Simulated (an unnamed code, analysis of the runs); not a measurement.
# Scatterers in a linear Bi chain, part 2 of 4

Aim: how strongly do single defects scatter electrons in this chain?

unnamed code; DFT PBE, plane waves, PAW; relaxation of a chain's period (the session's first sound run).

So far. Step 2 (Relaxation of atoms and period): The cell's length comes to 2.855 Å with no moment.

### 3. Bands of the perfect wire

This step: DFT PBE, plane waves, PAW; channels and complex bands of a perfect chain (unnamed code).

At the relaxed period the Bloch states of the perfect chain are found at each energy: those that move forward count the open channels, and those that decay describe how a disturbance dies away inside the wire itself. An energy step of 0.035 eV is under the 0.039 eV that the program asks for its thermal average at 300 K.

Input file input.yaml:

```yaml
crystal:
  lattice:
    - [7.5, 0.0, 0.0]
    - [0.0, 7.5, 0.0]
    - [0.0, 0.0, 2.8550739592]
  atoms:
    - { symbol: Bi, position: [0.5, 0.5, 0.0] }
kpoints:
  mp_grid: { grid: [1, 1, 29] }
scf:
  occupations: { method: fermi_dirac, width: 0.05 }
hamiltonian:
  xc: pbe
output:
  transmission:
    e_range: [-2, 2]
    de: 0.035
    kmesh: [1, 1]
    reduced_basis: true
    leads: [[0, 0]]
```

Started as:

```sh
dft run input.yaml --threads 4 --pin off --max-ram 8192MiB --backend cpu --events-out ev --progress --plain --runs-dir out
```

Numbers of over 12 decimals in the logs are rounded to 6 here.

Output:

```text
[...]
Crystal: 1 atoms, lattice volume = 160.598 Å³
Basis set: ecut = 420 eV, 3145 PW (Γ)
Bands: 12, of which v1, the nominal top of the filled ones, is band 8 counted from 1 (7 counted from 0)
Symmetry: 16 space group operations
[...]
k-points: 15 of 29
[...]
SCF iter   1: F=—  HF=-12395.375920 eV  |F-HF|=—  |Δ(HF+E_count)|=         —  Δρ=1.55e-3  dr2=7.25e-3  ethr=1.77e-3  ⟨swp⟩=6.2  Hψ=1237  notcnv=0
[...]
SCF iter   6: F=-12395.375206 eV  HF=-12395.375206 eV  |F-HF|=3.46e-9  |Δ(HF+E_count)|=   1.38e-7  Δρ=2.08e-6  dr2=2.40e-8  ethr=6.67e-10  ⟨swp⟩=3.6  Hψ=734  notcnv=0
SCF 1 converged in 6 iterations: F = -12395.375206 eV  dr2 = 2.40e-8
[...]
transmission: 4 of 24 steps passed
transmission: 8 of 24 steps passed
[...]
transmission: 24 of 24 steps passed
SCF converged after 6 iterations
Free energy (F): -12395.375206 eV
[...]
Internal energy: -12395.361238 eV  (E = F + TS)
E sigma→0 (E₀):  -12395.368222 eV
Entropy (-TS):   -0.013968 eV (-13.968 meV/atom)
Fermi energy:    -1.424776 eV
[...]
--- Band table (eV; the first three rows and the last of 15) ---
  k-point 0: bands = [... 4 lower, -23.7663, -13.1295, -2.9472, -2.9472, 1.4988, 3.0381, 4.4087, 4.8941]
  k-point 1: bands = [... 4 lower, -23.7702, -13.1077, -2.9217, -2.9217, 1.5199, 3.0594, 4.4292, 4.9164]
  k-point 2: bands = [... 4 lower, -23.7816, -13.0421, -2.8454, -2.8454, 1.5834, 3.1232, 4.4906, 4.9832]
  k-point 14: bands = [... 4 lower, -23.5716, -9.4396, -5.1133, 0.4464, 0.4464, 4.9903, 4.9903, 5.7283]
--- Transmission ---
  basis      : 497 plane waves across, 4 finite elements along
  points     : 1, standing for a mesh of 1 x 1
  filling    : by the input's occupations and mesh, since the crystals that have channels conduct as metals do. If one of these is a semiconductor, that mesh has misplaced its level
  energies   : 115 from -2.000000 to 1.990000 eV about the Fermi level, 0.035000 eV apart; the leads are filled to 0.000000 eV, and channels, transmission and decay are at -0.005000 eV
  crystal 0  : Bi1, at the sites [0, 0], period 2.8551 Å: whole cells are its period
    offset         : up to 0.0000 Å between an atom of the period and one for which it stands
    filled         : 27.0 meV under the level at which it is neutral
    channels       : 3.000000e0 a spin
    conductance    : 4.1323e14 S/m² at 300 K; may be off by some 0.0 % by where its bands' edges are placed, 0.0 % from the distance to neutral
```

The job ended after 8.9 s (4 threads of Arm Neoverse V1, shared host; peak memory 0.44 GiB).

Reading the cycles: dr2 is the Hartree energy of the density residual (eV), the measure of convergence; HF is the Harris–Foulkes estimate of the energy, which meets the free energy F at convergence.

This step gave:

```
energy at zero smearing                                  : -12395.3682 eV
channels at the energy nearest the Fermi level, one spin : 3
conductance of the lead as this run defines it           : 3.000 G₀
band gap                                                 : 0 eV
```

Open channels of the lead, one spin against energy, zero at the Fermi level:

| energy (eV) | open channels of the lead, one spin |
| --- | --- |
| -2.000 | 1 |
| -1.895 | 1 |
| -1.790 | 1 |
| -1.685 | 1 |
| -1.615 | 1 |
| -1.510 | 3 |
| -1.405 | 3 |
| -1.300 | 3 |
| -1.195 | 3 |
| -1.090 | 3 |
| -0.985 | 3 |
| -0.915 | 3 |
| -0.810 | 3 |
| -0.705 | 3 |
| -0.600 | 3 |
| -0.495 | 3 |
| -0.390 | 3 |
| -0.285 | 3 |
| -0.215 | 3 |
| -0.110 | 3 |
| -0.005 | 3 |
| 0.100 | 3 |
| 0.205 | 3 |
| 0.310 | 3 |
| 0.415 | 3 |
| 0.485 | 3 |
| 0.590 | 3 |
| 0.695 | 3 |
| 0.800 | 3 |
| 0.905 | 3 |
| 1.010 | 3 |
| 1.115 | 3 |
| 1.185 | 3 |
| 1.290 | 3 |
| 1.395 | 3 |
| 1.500 | 3 |
| 1.605 | 3 |
| 1.710 | 3 |
| 1.815 | 3 |
| 1.885 | 3 |

The slowest values at each energy, most degenerate partners merged, listed up to 1.5 1/Å. The Im kz of the slowest decaying states by energy, zero at the Fermi level:

| energy (eV) | decay 1 (Å⁻¹) | decay 2 (Å⁻¹) | decay 3 (Å⁻¹) | decay 4 (Å⁻¹) |
| --- | --- | --- | --- | --- |
| -2.0000 | 0.325 | 1.16 | 1.32 | 1.40 |
| -1.7550 | 0.228 | 1.13 | 1.30 | 1.38 |
| -1.5100 | 1.10 | 1.27 | 1.37 | 1.44 |
| -1.2650 | 1.07 | 1.24 | 1.35 | 1.41 |
| -0.9850 | 1.03 | 1.21 | 1.32 | 1.38 |
| -0.7400 | 0.997 | 1.19 | 1.30 | 1.36 |
| -0.4950 | 0.963 | 1.16 | 1.28 | 1.33 |
| -0.2500 | 0.928 | 1.13 | 1.26 | 1.31 |
| -0.0050 | 0.891 | 1.10 | 1.24 | 1.28 |
| 0.2400 | 0.853 | 1.07 | 1.21 | 1.25 |
| 0.4850 | 0.813 | 1.04 | 1.19 | 1.23 |
| 0.7650 | 0.765 | 1.00 | 1.16 | 1.19 |
| 1.0100 | 0.720 | 0.967 | 1.14 | 1.16 |
| 1.2550 | 0.672 | 0.932 | 1.11 | 1.13 |
| 1.5000 | 0.621 | 0.895 | 1.09 | 1.10 |
| 1.7450 | 0.565 | 0.858 | 1.06 | 1.07 |

By hand: the program gives 4.1323 × 10^14 S/m² over the cell's cross-section of 56.25 Å² = 5.625 × 10^-19 m², so one cell conducts 2.324 × 10^-4 S. Divided by G0 = 2e²/h = 7.748 × 10^-5 S this is 3.00 G0, a resistance of 4.30 kΩ.

At the computed energy nearest the Fermi level there are 3 channels a spin, and the thermal average gives 3.00 G₀.

### 4. Transmission, 12 atoms, defect one atom moved sideways, not relaxed

This step: DFT PBE, plane waves, PAW; transmission of a junction in a chain (unnamed code).

System of this step: linear Bi chain, one atom moved sideways, not relaxed. The cell holds 12 atoms: 12 Bi. Its edges and angles: a = 7.500 Å, b = 7.500 Å, c = 34.261 Å, α = 90.0°, β = 90.0°, γ = 90.0°. Regions: held atoms, 8 atoms (8 Bi); free atoms, 4 atoms (4 Bi). Vacuum lies along a and b. The structure's axis is c.

The cell is now read as a scatterer between two semi-infinite leads, named by two sites one period apart. The scattering states in its self-consistent potential are matched to the leads' states at each energy. One point across is taken, as for a wire in vacuum.

Input file input.yaml:

```yaml
crystal:
  lattice:
    - [7.5, 0.0, 0.0]
    - [0.0, 7.5, 0.0]
    - [0.0, 0.0, 34.2608875108]
  atoms:
    - { symbol: Bi, position: [0.5, 0.5, 0.0] }
    - { symbol: Bi, position: [0.5, 0.5, 0.083333333] }
    - { symbol: Bi, position: [0.5, 0.5, 0.166666667] }
    - { symbol: Bi, position: [0.5, 0.5, 0.25] }
    - { symbol: Bi, position: [0.5, 0.5, 0.333333333] }
    - { symbol: Bi, position: [0.5, 0.5, 0.416666667] }
    - { symbol: Bi, position: [0.606666667, 0.5, 0.5] }
    - { symbol: Bi, position: [0.5, 0.5, 0.583333333] }
    - { symbol: Bi, position: [0.5, 0.5, 0.666666667] }
    - { symbol: Bi, position: [0.5, 0.5, 0.75] }
    - { symbol: Bi, position: [0.5, 0.5, 0.833333333] }
    - { symbol: Bi, position: [0.5, 0.5, 0.916666667] }
kpoints:
  mp_grid: { grid: [1, 1, 4] }
scf:
  occupations: { method: fermi_dirac, width: 0.05 }
hamiltonian:
  xc: pbe
output:
  transmission:
    e_range: [-2, 2]
    de: 0.035
    kmesh: [1, 1]
    reduced_basis: true
    leads: [[11, 0]]
  dos: { projected: true, e_range: [-4, 3] }
  write_potential: true
  write_density: true
  volumetric_format: npy
  elf: true
```

Output:

```text
[...]
Crystal: 12 atoms, lattice volume = 1927.175 Å³
Basis set: ecut = 420 eV, 37683 PW (Γ)
Bands: 108, of which v1, the nominal top of the filled ones, is band 90 counted from 1 (89 counted from 0)
Symmetry: 4 space group operations
[...]
k-points: 3 of 4
[...]
SCF iter   1: F=—  HF=-148744.617049 eV  |F-HF|=—  |Δ(HF+E_count)|=         —  Δρ=1.60e-3  dr2=9.54e-2  ethr=1.77e-3  ⟨swp⟩=6.7  Hψ=1202  notcnv=0
[...]
SCF iter   7: F=-148744.607016 eV  HF=-148744.607016 eV  |F-HF|=1.55e-8  |Δ(HF+E_count)|=   3.15e-8  Δρ=1.05e-6  dr2=2.13e-8  ethr=5.56e-11  ⟨swp⟩=10.3  Hψ=1237  notcnv=0
SCF 1 converged in 7 iterations: F = -148744.607016 eV  dr2 = 2.13e-8
[...]
transmission: 43 of 258 steps passed
transmission: 86 of 258 steps passed
[...]
transmission: 258 of 258 steps passed
WARN: The output density's exchange-correlation potential varies sharply where the density is thin. Do not read a vacuum level from v_tot or v_xc, or from such a field of the output density. On a cell that repeats whose density bears no net charge and no dipole along the vacuum's axis use v_es (v_loc + v_h of the components); under efield.dipole_correction with no amplitude use v_es + v_field, which holds any externa [...]
SCF converged after 7 iterations
Free energy (F): -148744.607016 eV
[...]
Internal energy: -148744.517439 eV  (E = F + TS)
E sigma→0 (E₀):  -148744.562227 eV
Entropy (-TS):   -0.089578 eV (-7.465 meV/atom)
Fermi energy:    -1.409827 eV
[...]
--- Band table (eV) ---
  k-point 0: bands = [... 86 lower, -2.0570, -1.6822, -1.6781, -1.6123, -1.5691, -0.9606, -0.8621, -0.8572, ... 14 higher]
  k-point 1: bands = [... 86 lower, -1.8671, -1.8484, -1.7368, -1.4820, -1.2621, -1.1668, -1.0596, -0.6623, ... 14 higher]
  k-point 2: bands = [... 86 lower, -2.0332, -2.0317, -1.4532, -1.4107, -1.2817, -1.2670, -0.8377, -0.8350, ... 14 higher]
--- Transmission ---
  basis      : 497 plane waves across, 43 finite elements along
  points     : 1, standing for a mesh of 1 x 1
[...]
crystal 0  : Bi1, at the sites [11, 0], period 2.8551 Å, over 31.41 Å; its Hamiltonian steps by up to 8.6 meV
[...]
filled         : 5.5 meV over the level at which it is neutral
    channels       : 3.000000e0 a spin
[...]
junction   : crystal 0 to crystal 0, 1.43 to 32.83 Å
    transmission   : 2.969729e0 a spin
    error estimate : 5.165459e-4 a spin from the reduction of the transverse basis, at the most 1.976372e-3 at -1.405000 eV
    conductance    : 4.0898e14 S/m² at 300 K (4.0897e14 on every other energy)
    error estimate : 0.0 % from the energy spacing and 0.0 % from band edges of the leads and from resonances (wavevectors taken as independent; lower de), 0.0 % from the reduction of the transverse basis, 0.0 % from the steps of its leads' Hamiltonians or their offsets (lay more layers), 0.0 % from the distance to neutral
    resistance     : 2.5194e-5 Ω µm² beyond half of each lead's own
```

Run time: 51 s. Hardware: 4 threads; peak memory 2.5 GiB.

Numbers from this step:

* energy at zero smearing: -148744.5622 eV
* transmission at the energy nearest the Fermi level, one spin: 2.970
* step of the lead's Hamiltonian: 8.6 meV
* conductance of the junction: 2.969 G₀

The transmission, one spin by energy, zero at the Fermi level:

energy (eV), transmission, one spin and a bar from the least value:
```
    -2.00       0.89 
    -1.90       0.89 
    -1.79       0.88 
    -1.69       0.88 
    -1.58       0.86 
    -1.48       1.51 #########
    -1.37       1.95 ###############
    -1.23       2.28 ####################
    -1.12       2.45 #######################
    -1.02       2.58 #########################
    -0.92       2.68 ##########################
    -0.81       2.75 ###########################
    -0.70       2.82 ############################
    -0.60       2.87 #############################
    -0.49       2.91 #############################
    -0.39       2.94 ##############################
    -0.28       2.95 ##############################
    -0.18       2.96 ##############################
    -0.07       2.97 ##############################
    -0.04       2.97 ##############################
    -0.01       2.97 ##############################
     0.07       2.97 ##############################
     0.17       2.96 ##############################
     0.28       2.95 ##############################
     0.38       2.92 #############################
     0.48       2.89 #############################
     0.59       2.86 ############################
     0.69       2.82 ############################
     0.80       2.78 ###########################
     0.91       2.74 ###########################
     1.01       2.69 ##########################
     1.11       2.64 #########################
     1.22       2.57 ########################
     1.36       2.45 #######################
     1.47       2.34 #####################
     1.57       2.22 ###################
     1.68       2.05 #################
     1.78       1.80 #############
     1.89       1.00 ##
     1.99       0.99 ##
```

Table of open channels of the lead, one spin by energy, zero at the Fermi level:

| energy (eV) | open channels of the lead, one spin |
| --- | --- |
| -2.000 | 1 |
| -1.790 | 1 |
| -1.615 | 1 |
| -1.405 | 3 |
| -1.195 | 3 |
| -0.985 | 3 |
| -0.810 | 3 |
| -0.600 | 3 |
| -0.390 | 3 |
| -0.215 | 3 |
| -0.005 | 3 |
| 0.205 | 3 |
| 0.415 | 3 |
| 0.590 | 3 |
| 0.800 | 3 |
| 1.010 | 3 |
| 1.185 | 3 |
| 1.395 | 3 |
| 1.605 | 3 |
| 1.815 | 3 |

Projected DOS an atom over height of the atomic layer and energy from the Fermi level. Layers: Bi Bi Bi Bi Bi Bi Bi Bi Bi Bi Bi Bi (hydrogen named only where alone); broadened by a Gaussian of 0.15 eV, since few k-points sample the long cell.

Ten even steps from '0' (0.09 states/eV) to '9' (2.49 states/eV), each cell a mean:
```
333454345433
432344344323
233223332233
233234443233
323323432332
333333433333
343434443434
333433533433
434434643443
445445554454
666577577566
889997579998
566543334566
000000100000
000000000000
000000100000
000000000000
000000000000
000111011100
000110001100
111100000111
000000000000
```
Columns: height of the atomic layer (Å) from 0 to 31.4; rows upwards: energy from the Fermi level (eV) from -3.98 to 1.47.

ELF in the ca plane at fractional y = 0.500, with atoms of Bi within 0.2 Å of it. It is the smooth field of the valence electrons, not physical close to the nuclei.

Values, 11 rows by 16 columns, each cell a mean:
```
0.06 0.01 0.01 0.01 0.01 0.01 0.01 0.01 0.01 0.01 0.01 0.01 0.01 0.01 0.01 0.01
0.23 0.12 0.14 0.10 0.14 0.11 0.10 0.16 0.12 0.11 0.15 0.10 0.12 0.16 0.10 0.13
0.36 0.36 0.41 0.30 0.42 0.35 0.29 0.45 0.34 0.33 0.44 0.30 0.36 0.44 0.28 0.38
0.38 0.45 0.47 0.42 0.49 0.46 0.42 0.49 0.45 0.44 0.49 0.42 0.46 0.49 0.41 0.47
0.37 0.34 0.36 0.39 0.33 0.38 0.40 0.31 0.40 0.40 0.31 0.39 0.39 0.32 0.39 0.37
0.39 0.25 0.27 0.37 0.20 0.30 0.37 0.16 0.35 0.35 0.15 0.37 0.31 0.19 0.37 0.27
0.40 0.42 0.42 0.40 0.40 0.42 0.40 0.39 0.42 0.41 0.39 0.41 0.42 0.40 0.40 0.42
0.31 0.52 0.50 0.38 0.51 0.45 0.39 0.52 0.44 0.43 0.51 0.40 0.46 0.51 0.39 0.48
0.13 0.35 0.34 0.23 0.36 0.28 0.23 0.37 0.28 0.26 0.36 0.24 0.29 0.37 0.23 0.31
0.01 0.07 0.08 0.06 0.09 0.07 0.06 0.09 0.07 0.06 0.09 0.06 0.07 0.09 0.06 0.08
0.00 0.00 0.00 0.00 0.00 0.00 0.00 0.00 0.00 0.00 0.00 0.00 0.00 0.00 0.00 0.00
```
Columns run along c (16.0 Å, from fractional 0.53 to 1.00 of the cell), rows up along a (7.5 Å). Atoms in or near the plane, at fractional coordinates: Bi at (0.58, 0.50), Bi at (0.67, 0.50), Bi at (0.75, 0.50), Bi at (0.83, 0.50), Bi at (0.92, 0.50).

Valence density in the ca plane at fractional y = 0.500, with atoms of Bi within 0.2 Å of it. It is the smooth field of the valence electrons, not physical close to the nuclei.

Values in e/Å³, 11 rows by 16 columns, each cell a mean:
```
0.0 0.0 0.0 0.0 0.0 0.0 0.0 0.0 0.0 0.0 0.0 0.0 0.0 0.0 0.0 0.0
0.0 0.0 0.0 0.0 0.0 0.0 0.0 0.0 0.0 0.0 0.0 0.0 0.0 0.0 0.0 0.0
0.1 0.0 0.0 0.0 0.0 0.0 0.0 0.0 0.0 0.0 0.0 0.0 0.0 0.0 0.0 0.0
0.2 0.3 0.2 0.1 0.3 0.2 0.1 0.3 0.2 0.1 0.3 0.1 0.2 0.3 0.1 0.2
0.4 2.4 2.0 0.4 2.9 1.4 0.5 3.2 0.9 0.8 3.3 0.6 1.3 3.0 0.4 1.8
0.3 4.5 3.8 0.6 5.5 2.7 0.9 6.1 1.8 1.6 6.2 1.0 2.4 5.7 0.6 3.5
0.1 1.4 1.2 0.3 1.7 0.8 0.4 1.9 0.6 0.5 1.9 0.4 0.8 1.8 0.3 1.1
0.0 0.1 0.1 0.1 0.1 0.1 0.1 0.2 0.1 0.1 0.2 0.1 0.1 0.2 0.1 0.1
0.0 0.0 0.0 0.0 0.0 0.0 0.0 0.0 0.0 0.0 0.0 0.0 0.0 0.0 0.0 0.0
0.0 0.0 0.0 0.0 0.0 0.0 0.0 0.0 0.0 0.0 0.0 0.0 0.0 0.0 0.0 0.0
0.0 0.0 0.0 0.0 0.0 0.0 0.0 0.0 0.0 0.0 0.0 0.0 0.0 0.0 0.0 0.0
```
Columns run along c (16.0 Å, from fractional 0.53 to 1.00 of the cell), rows up along a (7.5 Å). Atoms in or near the plane, at fractional coordinates: Bi at (0.58, 0.50), Bi at (0.67, 0.50), Bi at (0.75, 0.50), Bi at (0.83, 0.50), Bi at (0.92, 0.50).

Electrostatic potential energy in the ca plane at fractional y = 0.500, with atoms of Bi within 0.2 Å of it. With pseudopotentials it is smooth inside the atoms' cores, unlike the true potential.

Ten even steps from '0' (-92 eV) to '9' (3 eV), each cell a mean:
```
99999999999999999999999999999999999999999999
99999999999999999999999999999999999999999999
99999999999999999999999999999999999999999999
99999999999999999999999999999999999999999999
99999999999999999999999999999999999999999999
99999999999999999999999999999999999999999999
89999899999988999999889999998899999989999998
89986678999766789987667999876689998666899986
89851027898411379973114898731158986202689851
99730005887200168861002788500037884000488730
99840016897300268872003798610048985000589840
99874358998643689986346899853478997434799874
99988789999888899998888999988889999878999988
99999999999999999999999999999999999999999999
99999999999999999999999999999999999999999999
99999999999999999999999999999999999999999999
99999999999999999999999999999999999999999999
99999999999999999999999999999999999999999999
99999999999999999999999999999999999999999999
99999999999999999999999999999999999999999999
```
Columns run along c (16.0 Å, from fractional 0.53 to 1.00 of the cell; values clipped at the 3rd and 97th percentile), rows up along a (7.5 Å). Atoms in or near the plane, at fractional coordinates: Bi at (0.58, 0.50), Bi at (0.67, 0.50), Bi at (0.75, 0.50), Bi at (0.83, 0.50), Bi at (0.92, 0.50).

By hand: the program gives 4.0898 × 10^14 S/m² over the cell's cross-section of 56.25 Å² = 5.625 × 10^-19 m², so one cell conducts 2.301 × 10^-4 S. Divided by G0 = 2e²/h = 7.748 × 10^-5 S this is 2.97 G0, a resistance of 4.35 kΩ.

The conductance is 2.97 G₀, with 3 channels a spin open in the lead. The lead's Hamiltonian steps by 8.6 meV, which the program lets pass, though it counts in the error estimate.

### 5. Landauer integrals, 12 atoms

This step: Landauer integrals over the computed T(E), interpolated linearly between its energies (analysis of the runs above).

Conductance and thermopower are moments of T(E) over the thermal window; sliding the window along E stands for a gate that leaves T(E) rigid.

Numbers from this step:

* conductance at 300 K, interpolated from T(E): 2.969 G₀
* thermopower at 300 K: 0.04720 μV/K
* Lorenz number over L0: 0.9988

T(E) held rigid; rough near sharp steps of T(E). The conductance at 300 K by shift of the leads' level:

| shift of the leads' level (eV) | conductance at 300 K (G₀) |
| --- | --- |
| -1.65 | 0.880 |
| -1.55 | 1.05 |
| -1.40 | 1.83 |
| -1.30 | 2.12 |
| -1.20 | 2.33 |
| -1.10 | 2.48 |
| -0.95 | 2.65 |
| -0.85 | 2.72 |
| -0.75 | 2.79 |
| -0.65 | 2.84 |
| -0.50 | 2.90 |
| -0.40 | 2.93 |
| -0.30 | 2.95 |
| -0.15 | 2.97 |
| -0.05 | 2.97 |
| 0.05 | 2.97 |
| 0.15 | 2.96 |
| 0.30 | 2.94 |
| 0.40 | 2.92 |
| 0.50 | 2.89 |
| 0.65 | 2.84 |
| 0.75 | 2.80 |
| 0.85 | 2.76 |
| 0.95 | 2.72 |
| 1.10 | 2.64 |
| 1.20 | 2.58 |
| 1.30 | 2.50 |
| 1.40 | 2.41 |
| 1.55 | 2.24 |
| 1.65 | 2.09 |

T(E) held rigid; rough near sharp steps of T(E). The thermopower at 300 K by shift of the leads' level:

| shift of the leads' level (eV) | thermopower at 300 K (μV/K) |
| --- | --- |
| -1.6 | -13.0 |
| -1.4 | -15.1 |
| -1.2 | -5.68 |
| -1.0 | -2.84 |
| -0.8 | -1.69 |
| -0.6 | -1.12 |
| -0.4 | -0.582 |
| -0.2 | -0.209 |
| 0.0 | 0.0472 |
| 0.2 | 0.298 |
| 0.4 | 0.627 |
| 0.6 | 0.874 |
| 0.8 | 1.05 |
| 1.0 | 1.34 |
| 1.2 | 1.98 |
| 1.4 | 3.04 |
| 1.6 | 5.07 |

The two levels move by half the bias each and T(E) is held rigid. Table of current from the zero-bias T(E) by bias:

| bias (V) | current from the zero-bias T(E) (μA) |
| --- | --- |
| 0.000 | 0 |
| 0.100 | 23.0 |
| 0.200 | 46.0 |
| 0.300 | 69.0 |
| 0.400 | 91.9 |
| 0.500 | 115 |
| 0.600 | 138 |
| 0.700 | 160 |
| 0.800 | 183 |
| 0.900 | 206 |
| 1.000 | 228 |
| 1.100 | 251 |
| 1.200 | 273 |
| 1.300 | 295 |
| 1.400 | 317 |
| 1.500 | 339 |
| 1.600 | 360 |
| 1.700 | 382 |
| 1.800 | 403 |
| 1.900 | 424 |
| 2.000 | 444 |

By hand, Mott's formula: S = −(π²k²T/3e) d ln T/dE, and π²k²T/3e = 7.33 μV/K × eV at 300 K. The computed T is 2.97 at -0.075 eV and 2.97 at +0.065 eV, so d ln T/dE ≈ -0.00544 per eV and S ≈ 0.0399 μV/K, against 0.0472 from the integrals.

The thermopower is 0.0472 μV/K. The Lorenz ratio is 1.00, where the Wiedemann-Franz law gives 1. Moving the level by up to 0.1 eV either way gives -0.077 to 0.19 μV/K.

(Part 2 of 4 ends here.)

[Logs are printed without paths, hosts, clocks, repeated set-up lines and the standing remarks that a program may print on its own settings, such as how far it seeks lower states.]

[Hosts, paths, dates, database ids (printed as entryN), source tags and the programs' standing remarks are cut or masked in the printed files.]
